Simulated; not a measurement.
# B on Au(111): change of the work function, part 2 of 5

How does B on the fcc site change the work function of Au(111) as the layer fills?

Plane-wave DFT, PBE, built-in PAW (the session's first sound run).

So far, work function, upper face (eV): step 2 (the clean slab) 5.16.

### Step 3. Adsorbate added, k-mesh 4×4×1, coverage 0.111 ML

System of this step: BAu36 (B/Au(111)). The cell holds 37 atoms: 36 Au and 1 B. Cell: a = 8.655 Å, b = 8.655 Å, c = 26.729 Å, α = 90.0°, β = 90.0°, γ = 60.0°. Vacuum lies along c.

The clean slab as it ended is repeated in the plane and the adsorbate is set on one face; the cell's size fixes the coverage, and the k-mesh shrinks with it to keep the sampling density about even. Adsorbate and upper layers relax, since the dipole depends on the height.

Contents of input.yaml:

```yaml
crystal:
  lattice:
    - [8.6549870016, 0.0, 0.0]
    - [4.3274935008, 7.4954386128, 0.0]
    - [0.0, 0.0, 26.7293090083]
  atoms:
    - { symbol: Au, position: [0.0, 0.0, 0.3367090409] }
    - { symbol: Au, position: [0.1111111111, 0.1111111111, 0.4248366127] }
    - { symbol: Au, position: [0.2222222222, 0.2222222222, 0.5160101482] }
    - { symbol: Au, position: [0.0, 0.0, 0.6095215355] }
    - { symbol: Au, position: [0.0, 0.3333333333, 0.3367090409] }
    - { symbol: Au, position: [0.1111111111, 0.4444444444, 0.4248366127] }
    - { symbol: Au, position: [0.2222222222, 0.5555555556, 0.5160101482] }
    - { symbol: Au, position: [0.0, 0.3333333333, 0.6095215355] }
    - { symbol: Au, position: [0.0, 0.6666666667, 0.3367090409] }
    - { symbol: Au, position: [0.1111111111, 0.7777777778, 0.4248366127] }
    - { symbol: Au, position: [0.2222222222, 0.8888888889, 0.5160101482] }
    - { symbol: Au, position: [0.0, 0.6666666667, 0.6095215355] }
    - { symbol: Au, position: [0.3333333333, 0.0, 0.3367090409] }
    - { symbol: Au, position: [0.4444444444, 0.1111111111, 0.4248366127] }
    - { symbol: Au, position: [0.5555555556, 0.2222222222, 0.5160101482] }
    - { symbol: Au, position: [0.3333333333, 0.0, 0.6095215355] }
    - { symbol: Au, position: [0.3333333333, 0.3333333333, 0.3367090409] }
    - { symbol: Au, position: [0.4444444444, 0.4444444444, 0.4248366127] }
    - { symbol: Au, position: [0.5555555556, 0.5555555556, 0.5160101482] }
    - { symbol: Au, position: [0.3333333333, 0.3333333333, 0.6095215355] }
    - { symbol: Au, position: [0.3333333333, 0.6666666667, 0.3367090409] }
    - { symbol: Au, position: [0.4444444444, 0.7777777778, 0.4248366127] }
    - { symbol: Au, position: [0.5555555556, 0.8888888889, 0.5160101482] }
    - { symbol: Au, position: [0.3333333333, 0.6666666667, 0.6095215355] }
    - { symbol: Au, position: [0.6666666667, 0.0, 0.3367090409] }
    - { symbol: Au, position: [0.7777777778, 0.1111111111, 0.4248366127] }
    - { symbol: Au, position: [0.8888888889, 0.2222222222, 0.5160101482] }
    - { symbol: Au, position: [0.6666666667, 0.0, 0.6095215355] }
    - { symbol: Au, position: [0.6666666667, 0.3333333333, 0.3367090409] }
    - { symbol: Au, position: [0.7777777778, 0.4444444444, 0.4248366127] }
    - { symbol: Au, position: [0.8888888889, 0.5555555556, 0.5160101482] }
    - { symbol: Au, position: [0.6666666667, 0.3333333333, 0.6095215355] }
    - { symbol: Au, position: [0.6666666667, 0.6666666667, 0.3367090409] }
    - { symbol: Au, position: [0.7777777778, 0.7777777778, 0.4248366127] }
    - { symbol: Au, position: [0.8888888889, 0.8888888889, 0.5160101482] }
    - { symbol: Au, position: [0.6666666667, 0.6666666667, 0.6095215355] }
    - { symbol: B, position: [0.1111111111, 0.1111111111, 0.6632909591] }
kpoints:
  mp_grid: { grid: [4, 4, 1] }
hamiltonian:
  xc: pbe
scf:
  occupations: { method: fermi_dirac, width: 0.1 }
  convergence: { dr2_threshold: 1.0e-08 }
efield:
  axis: 3
  dipole_correction: true
  ramp_position: 0.97
  ramp_width: 0.06
relax:
  f_tol: 0.02
  max_steps: 60
  constraints:
    - { sites: [0, 1, 4, 5, 8, 9, 12, 13, 16, 17, 20, 21, 24, 25, 28, 29, 32, 33] }
output:
  bader: true
  write_potential: true
  write_density: true
  volumetric_format: npy
```

Run with:

```
dft run input.yaml --threads 4 --pin off --max-ram 12288MiB --backend cpu --events-out ev --progress --plain --runs-dir out
```

Numbers of over 12 decimals in the logs are rounded to 6 here.

What it wrote:

```text
[...]
Crystal: 37 atoms, lattice volume = 1734.008 Å³
Basis set: ecut = 420 eV, 33911 PW (Γ), exchange–correlation on 120×120×360 points (8 copies of the dense FFT grid, shifted against one another)
Bands: 413, of which v1, the nominal top of the filled ones, is band 344 counted from 1 (343 counted from 0)
Symmetry: 6 space group operations
[...]
k-points: 4 of 16 (time reversal used)
[...]
SCF iter   1: F=—  HF=-473523.819390 eV  |F-HF|=—  |Δ(HF+E_count)|=         —  Δρ=3.37e-3  dr2=2.96e0  ethr=1.77e-3  p=-0.049 e·Å  D=-5.06e-3 V/Å  ΔV_dip=0.14 eV  dr2_dipole=1.16e-1  V_vac-E_F(+/−)=4.84/4.71 eV  ⟨swp⟩=6.8  Hψ=6598  notcnv=0  defer=156
[...]
SCF iter  10: F=-473523.703196 eV  HF=-473523.703196 eV  |F-HF|=3.93e-8  |Δ(HF+E_count)|=   1.45e-7  Δρ=3.22e-7  dr2=1.98e-9  ethr=1.46e-12  p=-0.031 e·Å  D=-3.24e-3 V/Å  ΔV_dip=0.09 eV  dr2_dipole=1.28e-11  V_vac-E_F(+/−)=5.26/5.17 eV  ⟨swp⟩=9.5  Hψ=10438  notcnv=0
SCF 1 converged in 10 iterations: F = -473523.703196 eV  dr2 = 1.98e-9
[...]
relax step   1: F+E_penalty+E_count = -473523.70319621 eV  Δ(F+E_penalty+E_count) = +0.000e0 eV  max|allowed force component| = 1.768e0 eV/Å  Δτ_max = 0.0000 Å  (10 SCF iters, accepted)
[...]
SCF iter   9: F=-473523.999497 eV  HF=-473523.999497 eV  |F-HF|=2.80e-8  |Δ(HF+E_count)|=   1.08e-7  Δρ=4.73e-7  dr2=6.09e-9  ethr=1.46e-12  p=-0.023 e·Å  D=-2.37e-3 V/Å  ΔV_dip=0.06 eV  dr2_dipole=6.80e-11  V_vac-E_F(+/−)=5.24/5.17 eV  ⟨swp⟩=10.0  Hψ=11144  notcnv=0
SCF 2 converged in 9 iterations: F = -473523.999497 eV  dr2 = 6.09e-9
relax step   2: F+E_penalty+E_count = -473523.99949665 eV  Δ(F+E_penalty+E_count) = -2.963e-1 eV  max|allowed force component| = 1.420e0 eV/Å  Δτ_max = 0.1715 Å  (9 SCF iters, accepted)
SCF iter   1: F=—  HF=-473524.168052 eV  |F-HF|=—  |Δ(HF+E_count)|=         —  Δρ=3.44e-3  dr2=2.64e-1  ethr=2.01e-4  p=-0.023 e·Å  D=-2.37e-3 V/Å  ΔV_dip=0.06 eV  dr2_dipole=5.51e-3  V_vac-E_F(+/−)=5.23/5.17 eV  ⟨swp⟩=4.2  Hψ=4565  notcnv=0  defer=191
[...]
SCF iter   9: F=-473524.103600 eV  HF=-473524.103600 eV  |F-HF|=3.70e-8  |Δ(HF+E_count)|=   9.44e-8  Δρ=4.40e-7  dr2=5.77e-9  ethr=1.46e-12  p=-0.006 e·Å  D=-5.86e-4 V/Å  ΔV_dip=0.02 eV  dr2_dipole=8.12e-10  V_vac-E_F(+/−)=5.19/5.17 eV  ⟨swp⟩=9.8  Hψ=11149  notcnv=0
SCF 3 converged in 9 iterations: F = -473524.103600 eV  dr2 = 5.77e-9
relax step   3: F+E_penalty+E_count = -473524.10359977 eV  Δ(F+E_penalty+E_count) = -1.041e-1 eV  max|allowed force component| = 9.425e-1 eV/Å  Δτ_max = 0.1948 Å  (9 SCF iters, accepted)
[...]
relax step   4: F+E_penalty+E_count = -473524.18244910 eV  Δ(F+E_penalty+E_count) = -7.885e-2 eV  max|allowed force component| = 4.990e-2 eV/Å  Δτ_max = 0.0622 Å  (9 SCF iters, accepted)
[...]
relax step   5: F+E_penalty+E_count = -473524.18651820 eV  Δ(F+E_penalty+E_count) = -4.069e-3 eV  max|allowed force component| = 4.271e-2 eV/Å  Δτ_max = 0.0247 Å  (8 SCF iters, accepted)
SCF iter   1: F=—  HF=-473524.187859 eV  |F-HF|=—  |Δ(HF+E_count)|=         —  Δρ=5.24e-4  dr2=5.30e-3  ethr=8.02e-6  p=-0.008 e·Å  D=-8.46e-4 V/Å  ΔV_dip=0.02 eV  dr2_dipole=2.41e-5  V_vac-E_F(+/−)=5.19/5.17 eV  ⟨swp⟩=4.0  Hψ=4368  notcnv=0  defer=191
[...]
SCF iter   7: F=-473524.187636 eV  HF=-473524.187636 eV  |F-HF|=4.30e-8  |Δ(HF+E_count)|=   8.11e-8  Δρ=5.25e-7  dr2=9.38e-9  ethr=1.46e-12  p=-0.007 e·Å  D=-7.51e-4 V/Å  ΔV_dip=0.02 eV  dr2_dipole=3.82e-10  V_vac-E_F(+/−)=5.19/5.17 eV  ⟨swp⟩=8.8  Hψ=11433  notcnv=0
SCF 6 converged in 7 iterations: F = -473524.187636 eV  dr2 = 9.38e-9
relax step   6: F+E_penalty+E_count = -473524.18763602 eV  Δ(F+E_penalty+E_count) = -1.118e-3 eV  max|allowed force component| = 3.415e-3 eV/Å  Δτ_max = 0.0207 Å  (7 SCF iters, accepted)
NSCF: frozen V_eff on 4 k-points
[...]
WARN: The output density's exchange-correlation potential varies sharply where the density is thin. Do not read a vacuum level from v_tot or v_xc, or from such a field of the output density. On a cell that repeats whose density bears no net charge and no dipole along the vacuum's axis use v_es (v_loc + v_h of the components); under efield.dipole_correction with no amplitude use v_es + v_field, which holds any externa [...]
SCF converged after 7 iterations
Free energy (F): -473524.187636 eV
[...]
Internal energy: -473523.619500 eV  (E = F + TS)
E sigma→0 (E₀):  -473523.903568 eV
Entropy (-TS):   -0.568136 eV (-15.355 meV/atom)
Fermi energy:    3.996398 eV
Dipole field:    D = -0.000760 V/Å  (p = -0.007281 e·Å, saw-weighted, corrected)
Work function:   Φ+ = 5.1857 eV   Φ− = 5.1654 eV
[...]
--- Forces (eV/Å), atoms counted from 1 ---
  atom   1  Au    -0.00202408    -0.00116860    -0.52487840
  atom   2  Au    -0.00000000     0.00000000     0.48683570
  atom   3  Au     0.00149999     0.00086602    -0.00035713
  atom   4  Au    -0.00035937    -0.00020748     0.00309739
  atom   5  Au     0.00000000     0.00233720    -0.52487840
  atom   6  Au     0.00776545    -0.00733028     0.50422305
  atom   7  Au    -0.00087569     0.00050558    -0.00001577
  atom   8  Au     0.00000000     0.00041496     0.00309739
  atom   9  Au    -0.01308351     0.00755377    -0.48710226
  atom  10  Au     0.01023093    -0.00305994     0.50422305
  atom  11  Au    -0.00000000    -0.00173204    -0.00035713
  atom  12  Au     0.00295761    -0.00170757    -0.00261277
  atom  13  Au     0.00202408    -0.00116860    -0.52487840
  atom  14  Au    -0.00246548     0.01039022     0.50422305
  atom  15  Au     0.00000000    -0.00101116    -0.00001577
  atom  16  Au     0.00035937    -0.00020748     0.00309739
  atom  17  Au    -0.00014557    -0.00008404    -0.49678321
  atom  18  Au    -0.00000000     0.00000000     0.47603340
  atom  19  Au     0.00087569     0.00050558    -0.00001577
  atom  20  Au    -0.00086942    -0.00050196    -0.00030160
  atom  21  Au     0.00000000     0.00016809    -0.49678321
  atom  22  Au    -0.01023093    -0.00305994     0.50422305
  atom  23  Au    -0.00009249     0.00005340    -0.00129543
  atom  24  Au    -0.00000000     0.00100391    -0.00030160
  atom  25  Au     0.00000000    -0.01510753    -0.48710226
  atom  26  Au     0.00246548     0.01039022     0.50422305
  atom  27  Au    -0.00149999     0.00086602    -0.00035713
  atom  28  Au     0.00000000     0.00341515    -0.00261277
  atom  29  Au     0.00014557    -0.00008404    -0.49678321
  atom  30  Au    -0.00776545    -0.00733028     0.50422305
  atom  31  Au    -0.00000000    -0.00010680    -0.00129543
  atom  32  Au     0.00086942    -0.00050196    -0.00030160
  atom  33  Au     0.01308351     0.00755377    -0.48710226
  atom  34  Au    -0.00000000    -0.00000000     0.54360902
  atom  35  Au     0.00009249     0.00005340    -0.00129543
  atom  36  Au    -0.00295761    -0.00170757    -0.00261277
  atom  37  B     -0.00000000     0.00000000    -0.00107851
  max |Σ_I F_I| component: 9.62e-6 eV/Å
--- Band table (eV) ---
  k-point 0: bands = [... 340 lower, 2.9220, 2.9564, 2.9564, 3.2007, 3.2007, 3.2463, 3.7256, 4.7951, ... 65 higher]
  k-point 1: bands = [... 340 lower, 2.8967, 2.9775, 3.0791, 3.7438, 3.9178, 4.0107, 4.2811, 4.4536, ... 65 higher]
  k-point 2: bands = [... 340 lower, 3.9462, 3.9836, 4.0039, 4.1900, 4.2477, 4.2623, 4.4577, 4.6894, ... 65 higher]
  k-point 3: bands = [... 340 lower, 3.8100, 3.9801, 4.0051, 4.0430, 4.1821, 4.2901, 4.4275, 4.5413, ... 65 higher]
--- Relaxed structure (6 steps of the walk, 6 accepted, 0 SCFs on fresh bases) ---
  F+E_penalty+E_count = -473524.18763602 eV   max|allowed force component| = 3.415e-3 eV/Å
  atoms:
    - { symbol: Au, position: [1.111111328069972e-11, 1.1111113280699722e-11, 0.336709] }
    - { symbol: Au, position: [0.111111, 0.111111, 0.4248366127] }
    - { symbol: Au, position: [0.221099, 0.221099, 0.516996] }
    - { symbol: Au, position: [-0.00979666, -0.00979666, 0.616252] }
    - { symbol: Au, position: [1.1111084274872951e-11, 0.333333, 0.336709] }
    - { symbol: Au, position: [0.111111, 0.444444, 0.4248366127] }
    - { symbol: Au, position: [0.221419, 0.555957, 0.515722] }
    - { symbol: Au, position: [-0.00979666, 0.352927, 0.616252] }
    - { symbol: Au, position: [-2.2222224060897133e-11, 0.666667, 0.336709] }
    - { symbol: Au, position: [0.111111, 0.777778, 0.4248366127] }
    - { symbol: Au, position: [0.221099, 0.891136, 0.516996] }
    - { symbol: Au, position: [-0.00073545, 0.667034, 0.609296] }
    - { symbol: Au, position: [0.333333, 1.1111113280699722e-11, 0.336709] }
    - { symbol: Au, position: [0.444444, 0.111111, 0.4248366127] }
    - { symbol: Au, position: [0.555957, 0.221419, 0.515722] }
    - { symbol: Au, position: [0.352927, -0.00979666, 0.616252] }
    - { symbol: Au, position: [0.333333, 0.333333, 0.336709] }
    - { symbol: Au, position: [0.444444, 0.444444, 0.4248366127] }
    - { symbol: Au, position: [0.555957, 0.555957, 0.515722] }
    - { symbol: Au, position: [0.334274, 0.334274, 0.608662] }
    - { symbol: Au, position: [0.333333, 0.666667, 0.336709] }
    - { symbol: Au, position: [0.444444, 0.777778, 0.4248366127] }
    - { symbol: Au, position: [0.553540, 0.889897, 0.516491] }
    - { symbol: Au, position: [0.334274, 0.664785, 0.608662] }
    - { symbol: Au, position: [0.666667, -2.2222204306928902e-11, 0.336709] }
    - { symbol: Au, position: [0.777778, 0.111111, 0.4248366127] }
    - { symbol: Au, position: [0.891136, 0.221099, 0.516996] }
    - { symbol: Au, position: [0.667034, -0.00073545, 0.609296] }
    - { symbol: Au, position: [0.666667, 0.333333, 0.336709] }
    - { symbol: Au, position: [0.777778, 0.444444, 0.4248366127] }
    - { symbol: Au, position: [0.889897, 0.553540, 0.516491] }
    - { symbol: Au, position: [0.664785, 0.334274, 0.608662] }
    - { symbol: Au, position: [0.666667, 0.666667, 0.336709] }
    - { symbol: Au, position: [0.777778, 0.777778, 0.4248366127] }
    - { symbol: Au, position: [0.889897, 0.889897, 0.516491] }
    - { symbol: Au, position: [0.667034, 0.667034, 0.609296] }
    - { symbol: B, position: [0.111111, 0.111111, 0.649581] }
--- Bader charges: 37 sites ---
  site symbol  charge [e]  shift [e]
     0     Au     -0.0258     0.0000
     1     Au      0.0333     0.0000
     2     Au     -0.0021     0.0000
     3     Au     -0.1737     0.0028
     4     Au     -0.0258     0.0000
     5     Au      0.0353     0.0000
     6     Au      0.0144     0.0000
     7     Au     -0.1737     0.0027
     8     Au     -0.0253     0.0000
     9     Au      0.0354     0.0000
    10     Au     -0.0021     0.0000
    11     Au     -0.0394     0.0000
    12     Au     -0.0258     0.0000
    13     Au      0.0354     0.0000
    14     Au      0.0144     0.0000
    15     Au     -0.1737     0.0027
    16     Au     -0.0254     0.0000
    17     Au      0.0309     0.0000
    18     Au      0.0144     0.0000
    19     Au     -0.0088     0.0000
    20     Au     -0.0254     0.0000
    21     Au      0.0354     0.0000
    22     Au     -0.0063     0.0000
    23     Au     -0.0088     0.0000
    24     Au     -0.0253     0.0000
    25     Au      0.0354     0.0000
    26     Au     -0.0021     0.0000
    27     Au     -0.0395     0.0000
    28     Au     -0.0254     0.0000
    29     Au      0.0354     0.0000
    30     Au     -0.0063     0.0000
    31     Au     -0.0088     0.0000
    32     Au     -0.0253     0.0000
    33     Au      0.0266     0.0000
    34     Au     -0.0063     0.0000
    35     Au     -0.0394     0.0000
    36      B      0.5742     0.0082
  estimated error of the sums over rays = 4.3e-4 e
```

Wall time 14 min (4 threads of Arm Neoverse V1, shared host); peak memory 9.5 GiB; 56 min of CPU time.

The steps of the relaxation:

```
step  energy less that of the first step (eV)  largest force component (eV/Å)
   1                                   0.0000                          1.7677
   2                                  -0.2963                          1.4200
   3                                  -0.4004                          0.9425
   4                                  -0.4793                          0.0499
   5                                  -0.4833                          0.0427
   6                                  -0.4844                          0.0034
```

Forces are held to the 6 operations that the run works with; a distortion that breaks them can't arise in this run.

The atoms that moved most (Å):

```
atom      dx      dy      dz  length
 B37   0.000   0.000  -0.366   0.366
 Au8   0.000   0.147   0.180   0.232
 Au4  -0.127  -0.073   0.180   0.232
Au16   0.127  -0.073   0.180   0.232
Au11   0.000   0.017   0.026   0.031
Au27   0.015  -0.008   0.026   0.031
 Au3  -0.015  -0.008   0.026   0.031
Au20   0.012   0.007  -0.023   0.027
```

Final coordinates:

```xyz
37
Lattice="8.6550 0.0000 0.0000 4.3275 7.4954 0.0000 0.0000 0.0000 26.7293" Properties=species:S:1:pos:R:3
Au    0.0000    0.0000    9.0000
Au    1.4425    0.8328   11.3556
Au    2.8704    1.6572   13.8189
Au   -0.1272   -0.0734   16.4720
Au    1.4425    2.4985    9.0000
Au    2.8850    3.3313   11.3556
Au    4.3223    4.1671   13.7849
Au    1.4425    2.6453   16.4720
Au    2.8850    4.9970    9.0000
Au    4.3275    5.8298   11.3556
Au    5.7700    6.6795   13.8189
Au    2.8802    4.9997   16.2861
Au    2.8850    0.0000    9.0000
Au    4.3275    0.8328   11.3556
Au    5.7700    1.6596   13.7849
Au    3.0122   -0.0734   16.4720
Au    4.3275    2.4985    9.0000
Au    5.7700    3.3313   11.3556
Au    7.2177    4.1671   13.7849
Au    4.3397    2.5055   16.2691
Au    5.7700    4.9970    9.0000
Au    7.2125    5.8298   11.3556
Au    8.6419    6.6702   13.8054
Au    5.7700    4.9829   16.2691
Au    5.7700    0.0000    9.0000
Au    7.2125    0.8328   11.3556
Au    8.6696    1.6572   13.8189
Au    5.7700   -0.0055   16.2861
Au    7.2125    2.4985    9.0000
Au    8.6550    3.3313   11.3556
Au   10.0975    4.1490   13.8054
Au    7.2003    2.5055   16.2691
Au    8.6550    4.9970    9.0000
Au   10.0975    5.8298   11.3556
Au   11.5531    6.6702   13.8054
Au    8.6598    4.9997   16.2861
B     1.4425    0.8328   17.3628
```

This step gave:

```yaml
energy_at_zero_smearing: -473523.9036 eV
work_function_upper_face: 5.186 eV
work_function_lower_face: 5.165 eV
dipole_along_the_normal: -0.007281 e·Å
step_between_the_vacuum_levels: 0.02030 eV
```

Running mean over 2.356 Å of the planar mean; the ramp of the sawtooth is left out. Electron's electrostatic potential energy less the Fermi level against z:

```
z (Å)  electron's electrostatic potential energy less the Fermi level (eV)
    4                                                                 5.17
    5                                                                 5.16
    6                                                                 5.10
    7                                                                 4.10
    8                                                                -3.40
    9                                                                -8.24
   10                                                                -8.61
   11                                                                -8.70
   12                                                                -8.19
   13                                                                -7.98
   14                                                                -8.38
   15                                                                -6.98
   16                                                                -8.27
   17                                                                -6.69
   18                                                                 1.76
   19                                                                 4.91
   20                                                                 5.17
   21                                                                 5.18
   22                                                                 5.19
   23                                                                 5.19
```

The relaxation took 6 steps and lowered the energy by 0.48 eV; the largest force on the free atoms ends at 0.0034 eV/Å.

The covered face has 5.19 eV, +0.02 eV against the clean one; the bare back face has moved by +0.08 eV, a measure of how thin the slab is.

[end of part 2 of 5]

[Logs are printed without paths, hosts, clocks, repeated set-up lines and the standing remarks that a program may print on its own settings, such as how far it seeks lower states.]

[Hosts, paths, dates, database ids (printed as entryN), source tags and the programs' standing remarks are cut or masked in the printed files.]

[Maps of the electrostatic potential energy from the program leave out the sawtooth potential of an applied field or a dipole correction, so their vacuum need not be flat; planar profiles and work functions include it.]
